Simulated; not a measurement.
# The 1T-PtTe2 bilayer (AA) between two gates

How do the bands of the 1T-PtTe2 bilayer (AA) follow a displacement field between two gates?

Program: an electronic-structure code. Level of theory: plane-wave DFT, PBE-D3(BJ), built-in PAW. Results are calculated unless marked as measured.

This is a report of a sequence of runs, with most program output left out.

## 1. Set-up

The cell holds 6 atoms: 4 Te and 2 Pt. Cell: a = 4.020 Å, b = 4.020 Å, c = 47.397 Å, α = 90.0°, β = 90.0°, γ = 120.0°. Regions: layer 1: 1T-PtTe2, 3 atoms (2 Te and 1 Pt); layer 2: 1T-PtTe2, 3 atoms (2 Te and 1 Pt). Vacuum lies along c.

## 2. Relaxing the slab

The starting cell is a guess, so the in-plane lattice and the atoms are relaxed first, with the slab cut off from its images along the normal.

Input file input.yaml:

```yaml
crystal:
  lattice:
    - [4.02, 0.0, 0.0]
    - [-2.01, 3.4814221232, 0.0]
    - [0.0, 0.0, 47.3966535508]
  atoms:
    - { symbol: Te, position: [0.6666666667, 0.3333333333, 0.4135313051] }
    - { symbol: Pt, position: [0.0, 0.0, 0.4393593604] }
    - { symbol: Te, position: [0.3333333333, 0.6666666667, 0.4651874157] }
    - { symbol: Te, position: [0.6666666667, 0.3333333333, 0.5348125843] }
    - { symbol: Pt, position: [0.0, 0.0, 0.5606406396] }
    - { symbol: Te, position: [0.3333333333, 0.6666666667, 0.5864686949] }
  periodic: [true, true, false]
kpoints:
  mp_grid: { grid: [12, 12, 1] }
hamiltonian:
  xc: pbe
  dispersion: d3bj
scf:
  occupations: { method: fermi_dirac, width: 0.05 }
  convergence: { dr2_threshold: 1.0e-09 }
relax:
  f_tol: 0.004
  max_steps: 90
  cell: {}
output:
  write_potential: true
  write_density: true
  volumetric_format: npy
```

The run is started by

```bash
dft run input.yaml --threads 4 --pin off --max-ram 16384MiB --backend cpu --events-out ev --progress --plain --runs-dir out
```

Elapsed: 93 s, on 4 threads of Arm Neoverse V1, shared host; peak memory 1.5 GiB.

Step by step:

```
step  energy less that of the first step (eV)  largest force component (eV/Å)  volume (Å³)
   1                                   0.0000                          2.0078       663.33
   2                                  -0.6100                          0.3803       671.02
   3                                  -0.7627                          0.1976       657.14
   4                                  -0.7635                          0.2747       657.07
   5                                  -0.7811                          0.0240       659.71
   6                                  -0.7812                          0.0089       659.89
   7                                  -0.7812                          0.0000       659.76
  8*                                  -0.7810                          0.0000       659.76
```

Relaxation steps marked * repeat the geometry before them on a plane-wave basis chosen anew for their cell, so energy and pressure can jump there.

The run keeps the 12 symmetry operations that it works with, so distortions that break them were not tested.

```
cell as run  before  after  change
      a (Å)   4.020  4.009  -0.3 %
      b (Å)   4.020  4.009  -0.3 %
```

The atoms that moved most (Å, along periodic axes as changes of fractional coordinates times the final cell, across vacuum about the mean position):

```
atom     dx     dy      dz  length
 Te3  0.000  0.000   0.433   0.433
 Te4  0.000  0.000  -0.433   0.433
 Pt2  0.000  0.000   0.299   0.299
 Pt5  0.000  0.000  -0.299   0.299
 Te1  0.000  0.000   0.111   0.111
 Te6  0.000  0.000  -0.111   0.111
```

Final coordinates:

```xyz
6
Lattice="4.0092 0.0000 0.0000 -2.0046 3.4720 0.0000 0.0000 0.0000 47.3967" Properties=species:S:1:pos:R:3
Te    2.0046    1.1573   19.7106
Pt    0.0000    0.0000   21.1229
Te    0.0000    2.3147   22.4812
Te    2.0046    1.1573   24.9154
Pt    0.0000    0.0000   26.2737
Te    0.0000    2.3147   27.6861
```

This step gave:

```yaml
energy_at_zero_smearing: -52970.7099 eV
```

The lattice constant a goes from 4.020 to 4.009 Å.

## 3. Gated layer, displacement field 0, start network

The slab is cut off from its images along the normal. Two sheets of opposite charge stand for the gates, so the stack stays neutral in a displacement field; barriers ahead of the sheets keep electrons from leaking to them. The uncharged case sets the zero.

The cell differs from the one that the last finished run ended in (c 47.397 → 46.175 Å).

Input file input.yaml:

```yaml
crystal:
  lattice:
    - [4.0091513639, 0.0, 0.0]
    - [-2.004575682, 3.4720269288, 0.0]
    - [0.0, 0.0, 46.1754500283]
  atoms:
    - { symbol: Te, position: [0.6666666667, 0.3333333333, 0.4136397152] }
    - { symbol: Pt, position: [0.0, 0.0, 0.4442262737] }
    - { symbol: Te, position: [0.3333333333, 0.6666666667, 0.4736417183] }
    - { symbol: Te, position: [0.6666666667, 0.3333333333, 0.5263582817] }
    - { symbol: Pt, position: [0.0, 0.0, 0.5557737263] }
    - { symbol: Te, position: [0.3333333333, 0.6666666667, 0.5863602848] }
  periodic: [true, true, false]
  symmetry: { detect: true }
kpoints:
  mp_grid: { grid: [24, 24, 1] }
  band_path:
    path: [[0, 0, 0], [0.5, 0, 0], [0.33333333, 0.33333333, 0], [0, 0, 0]]
    npoints: 16
hamiltonian:
  xc: pbe
  dispersion: d3bj
scf:
  occupations: { method: fermi_dirac, width: 0.02585 }
  convergence: { dr2_threshold: 1.0e-10 }
output:
  forces: true
  eigenvalues: true
  dos: { projected: true, e_range: [-3, 3], de: 0.01 }
  write_potential: true
  write_density: true
  volumetric_format: npy
  elf: true
external_charges:
  - { charge: 0, barrier: 10, axis: 3, height: 30.575, sigma: 0.25 }
  - { charge: 0, barrier: 10, axis: 3, height: 15.6, sigma: 0.25 }
```

Run time: 2.2 min. Hardware: 4 threads; peak memory 2.4 GiB.

This step gave:

| Property | Result |
| --- | --- |
| energy at zero smearing | -52970.6941 eV |
| potential beyond the upper barrier and gate, less the barrier, from the Fermi level | 4.161 eV |

Running mean over a fixed 2.7 Å (it still follows the layers) of the planar mean; beyond a gate it holds the 10 eV model barrier. Table of electron's electrostatic potential energy less the Fermi level by z:

```
z (Å)  electron's electrostatic potential energy less the Fermi level (eV)
    4                                                                 14.2
    6                                                                 14.2
    8                                                                 14.2
   10                                                                 14.2
   12                                                                 14.2
   14                                                                 14.1
   16                                                                 7.65
   18                                                                 1.39
   20                                                                -6.52
   22                                                                -3.44
   24                                                                -2.81
   26                                                                -6.69
   28                                                                0.951
   30                                                                 6.98
   32                                                                 13.9
   34                                                                 14.2
   36                                                                 14.2
   38                                                                 14.2
   40                                                                 14.2
   42                                                                 14.2
```

The density of states has structure finer than the step of the table below, so its rows give means over 0.1 eV, whole bins alone (the curve runs from -3 to 1.99 eV). Peaks (eV: height): -2.91: 6.68, -2.13: 11.8, -1.56: 6.46, -1.47: 6.67, 0.16: 7.42, 0.83: 12.1, 1.68: 8.81.

Density of states against energy, zero at the Fermi level; means over each step:

```
energy (eV)  density of states (states/eV a cell)
       -2.9                                  5.77
       -2.8                                  5.18
       -2.7                                  4.52
       -2.6                                  4.92
       -2.5                                  4.83
       -2.4                                  5.07
       -2.3                                  4.52
       -2.2                                  4.95
       -2.1                                  7.88
       -2.0                                  4.03
       -1.9                                  3.93
       -1.8                                  3.97
       -1.7                                  4.25
       -1.6                                  5.28
       -1.5                                  5.05
       -1.4                                  5.27
       -1.3                                  4.09
       -1.2                                  3.22
       -1.1                                  2.98
       -1.0                                  2.92
       -0.9                                  2.19
       -0.8                                  2.42
       -0.7                                  2.05
       -0.6                                  2.77
       -0.5                                  1.11
       -0.4                                 0.451
       -0.3                                 0.385
       -0.2                                 0.281
       -0.1                                 0.348
        0.0                                  2.32
        0.1                                  3.70
        0.2                                  5.36
        0.3                                  4.13
        0.4                                  3.42
        0.5                                  2.86
        0.6                                  4.25
        0.7                                  3.74
        0.8                                  7.33
        0.9                                  2.03
        1.0                                  2.74
        1.1                                  3.31
        1.2                                  4.93
        1.3                                  5.24
        1.4                                  4.63
        1.5                                  3.30
        1.6                                  4.28
        1.7                                  6.47
        1.8                                  4.82
        1.9                                  2.02
```

Projected DOS per atom over height of the atomic layer and energy from the Fermi level. Layers: Te Pt Te Te Pt Te from below.

Ten even steps from '0' (0.03 states/eV) to '9' (1.21 states/eV), each cell a mean:
```
324423
649946
537735
647746
323323
856658
533335
754457
543345
000000
000000
403304
403304
514415
726627
937739
645546
755557
966669
675576
585585
696696
```
Columns: height of the atomic layer (Å) from 19.1 to 27.1 (not evenly spaced); rows upwards: energy from the Fermi level (eV) from -2.98 to 1.97.

Electronic bands along the path, in eV, zero at the Fermi level:

```
  point  band 47  band 48  band 49  band 50  band 51  band 52  band 53  band 54
      Γ    -0.99    -0.54    -0.54     0.30     1.33     1.33     1.98     1.98
halfway    -1.67    -1.55    -1.17    -0.58    -0.02     0.86     1.32     1.80
      M    -3.09    -2.75    -2.47    -1.48     0.58     0.86     1.48     1.97
halfway    -2.81    -2.44    -2.08    -1.63     0.38     0.62     0.88     1.80
      K    -2.59    -2.59    -2.02    -2.02     0.03     0.03     1.51     1.51
halfway    -1.70    -1.62    -1.42    -0.77     0.40     0.66     0.72     1.79
      Γ    -0.99    -0.54    -0.54     0.30     1.33     1.33     1.98     1.98
```

Valence density in the ca plane at fractional y = 0.000, with atoms of Pt within 0.2 Å of it. It is the smooth field of the valence electrons, not physical close to the nuclei.

Ten steps, logarithmic in the rise over the least value, from '0' (0 e/Å³) to '9' (11 e/Å³), each cell a mean:
```
00000000000000000001247998631000012479986310
00000000000000000001235776421100011357774211
00000000000000000011223444321111112234443221
00000000000000000112222222222211122222222222
00000000000000000122222212222221222222122222
00000000000000000122222112222221222222122222
00000000000000000112222222222211122222222222
00000000000000000011223333222111112223332221
00000000000000000001234665321100012245654211
00000000000000000001236897521000012368985311
00000000000000000001248999631000012479997310
```
Columns run along c (16.0 Å, from fractional 0.26 to 0.60 of the cell), rows up along a (4.0 Å). Atoms in or near the plane, at fractional coordinates: Pt at (0.44, 0.00), Pt at (0.56, 0.00).

ELF in the ca plane at fractional y = 0.000, with atoms of Pt within 0.2 Å of it. It is the smooth field of the valence electrons, not physical close to the nuclei.

Ten even steps from '0' (0.00) to '9' (0.68), each cell a mean:
```
00000000000000000012358999643100023579997431
00000000000000000123445786443200124457874432
00000000000000012345654454555321245544544565
00000000000000135788775434677632467764346778
00000000000001258998775334677754677764246778
00000000000001358998765324677754677653246778
00000000000000247898775334677643577764346778
00000000000000023567765444566522356654445676
00000000000000001234444665444210134445654443
00000000000000000012346998543100023468986432
00000000000000000002359999743100023589998531
```
Columns run along c (16.0 Å, from fractional 0.26 to 0.60 of the cell), rows up along a (4.0 Å). Atoms in or near the plane, at fractional coordinates: Pt at (0.44, 0.00), Pt at (0.56, 0.00).

Electrostatic potential energy in the ca plane at fractional y = 0.000, with atoms of Pt within 0.2 Å of it. With pseudopotentials it is smooth inside the atoms' cores, unlike the true potential.

Values in eV, 6 rows by 16 columns, each cell a mean:
```
 10  10  10   8   1   0  -1  -6 -55 -36  -2  -1  -4 -48 -45  -3
 10  10  10   9   1   0  -2  -5 -12  -9  -4  -2  -4 -11 -10  -4
 10  10  10   9   1   0  -4  -9  -4  -6  -8  -4  -9  -5  -5  -9
 10  10  10   9   1   0  -3  -8  -4  -6  -7  -4  -8  -5  -5  -8
 10  10  10   9   1   0  -1  -4 -23 -14  -3  -2  -4 -20 -18  -3
 10  10  10   8   1   0   0  -7 -62 -42  -2  -1  -4 -54 -52  -3
```
Columns run along c (16.0 Å, from fractional 0.26 to 0.60 of the cell; values clipped at the 3rd and 97th percentile), rows up along a (4.0 Å). Atoms in or near the plane, at fractional coordinates: Pt at (0.44, 0.00), Pt at (0.56, 0.00).

There is no gap.

## 4. Gated layer, displacement field 0.905 V/nm

input.yaml: that of step 3 with these lines changed.

```diff
@@ -28,3 +28,2 @@
   eigenvalues: true
-  dos: { projected: true, e_range: [-3, 3], de: 0.01 }
   write_potential: true
@@ -32,5 +31,6 @@
   volumetric_format: npy
-  elf: true
 external_charges:
   - { charge: 0, barrier: 10, axis: 3, height: 30.575, sigma: 0.25 }
+  - { charge: -0.00696, axis: 3, height: 32.075, sigma: 0.5 }
   - { charge: 0, barrier: 10, axis: 3, height: 15.6, sigma: 0.25 }
+  - { charge: 0.00696, axis: 3, height: 14.1, sigma: 0.5 }
```

The job ended after 2.3 min (4 threads; peak memory 2.1 GiB; 9.3 min of CPU time).

Numbers from this step:

| Quantity | Value |
| --- | --- |
| energy at zero smearing | -52970.6919 eV |
| potential beyond the upper barrier and gate, less the barrier, from the Fermi level | 4.5 eV |

Electronic bands along the path, in eV, zero at the Fermi level:

```
  point  band 47  band 48  band 49  band 50  band 51  band 52  band 53  band 54
      Γ    -0.99    -0.54    -0.54     0.30     1.33     1.33     1.98     1.98
halfway    -1.67    -1.55    -1.17    -0.58    -0.02     0.86     1.32     1.80
      M    -3.09    -2.75    -2.47    -1.48     0.58     0.86     1.48     1.98
halfway    -2.81    -2.44    -2.08    -1.63     0.38     0.62     0.88     1.80
      K    -2.59    -2.59    -2.03    -2.02     0.02     0.03     1.51     1.51
halfway    -1.70    -1.62    -1.42    -0.77     0.40     0.66     0.72     1.79
      Γ    -0.99    -0.54    -0.54     0.30     1.33     1.33     1.98     1.98
```

There is no gap.

Of the bands kept, 2 cross the Fermi level on this path.

## 5. Gated layer, displacement field 1.81 V/nm

input.yaml: that of step 4 with these lines changed.

```diff
@@ -33,4 +33,4 @@
   - { charge: 0, barrier: 10, axis: 3, height: 30.575, sigma: 0.25 }
-  - { charge: -0.00696, axis: 3, height: 32.075, sigma: 0.5 }
+  - { charge: -0.01392, axis: 3, height: 32.075, sigma: 0.5 }
   - { charge: 0, barrier: 10, axis: 3, height: 15.6, sigma: 0.25 }
-  - { charge: 0.00696, axis: 3, height: 14.1, sigma: 0.5 }
+  - { charge: 0.01392, axis: 3, height: 14.1, sigma: 0.5 }
```

Elapsed: 2.4 min, on 4 threads; peak memory 2.1 GiB.

There is no gap.

## 6. Gated layer, displacement field 2.71 V/nm

input.yaml: that of step 5 with these lines changed.

```diff
@@ -33,4 +33,4 @@
   - { charge: 0, barrier: 10, axis: 3, height: 30.575, sigma: 0.25 }
-  - { charge: -0.01392, axis: 3, height: 32.075, sigma: 0.5 }
+  - { charge: -0.02088, axis: 3, height: 32.075, sigma: 0.5 }
   - { charge: 0, barrier: 10, axis: 3, height: 15.6, sigma: 0.25 }
-  - { charge: 0.01392, axis: 3, height: 14.1, sigma: 0.5 }
+  - { charge: 0.02088, axis: 3, height: 14.1, sigma: 0.5 }
```

Run time: 2.4 min. Hardware: 4 threads; peak memory 2.1 GiB; 9.4 min of CPU time.

The electronic bands at the labelled points (eV, zero at the Fermi level):

```
  point  band 47  band 48  band 49  band 50  band 51  band 52  band 53  band 54
      Γ    -0.99    -0.53    -0.53     0.30     1.33     1.33     1.98     1.98
halfway    -1.67    -1.55    -1.16    -0.58    -0.01     0.86     1.32     1.80
      M    -3.09    -2.75    -2.47    -1.48     0.58     0.86     1.48     1.98
halfway    -2.81    -2.44    -2.08    -1.63     0.38     0.61     0.88     1.80
      K    -2.59    -2.59    -2.04    -2.01     0.02     0.04     1.50     1.51
halfway    -1.70    -1.62    -1.42    -0.76     0.40     0.65     0.73     1.79
      Γ    -0.99    -0.53    -0.53     0.30     1.33     1.33     1.98     1.98
```

There is no gap.

Of the bands kept, 2 cross the Fermi level on this path.

(Part 1 of 2 ends here.)

[Logs are printed without paths, hosts, clocks, repeated set-up lines and the standing remarks that a program may print on its own settings, such as how far it seeks lower states.]

[Hosts, paths, dates, database ids (printed as entryN), source tags and the programs' standing remarks are cut or masked in the printed files.]

[Maps of the electrostatic potential energy from the program leave out the sawtooth potential of an applied field or a dipole correction, so their vacuum need not be flat; planar profiles and work functions include it.]

[The density of states shown here was stored with 400 of the rows of the run's finer table, so its peaks can read low, often by over a quarter, or be missed, and its means over a window can be off by a tenth or more.]
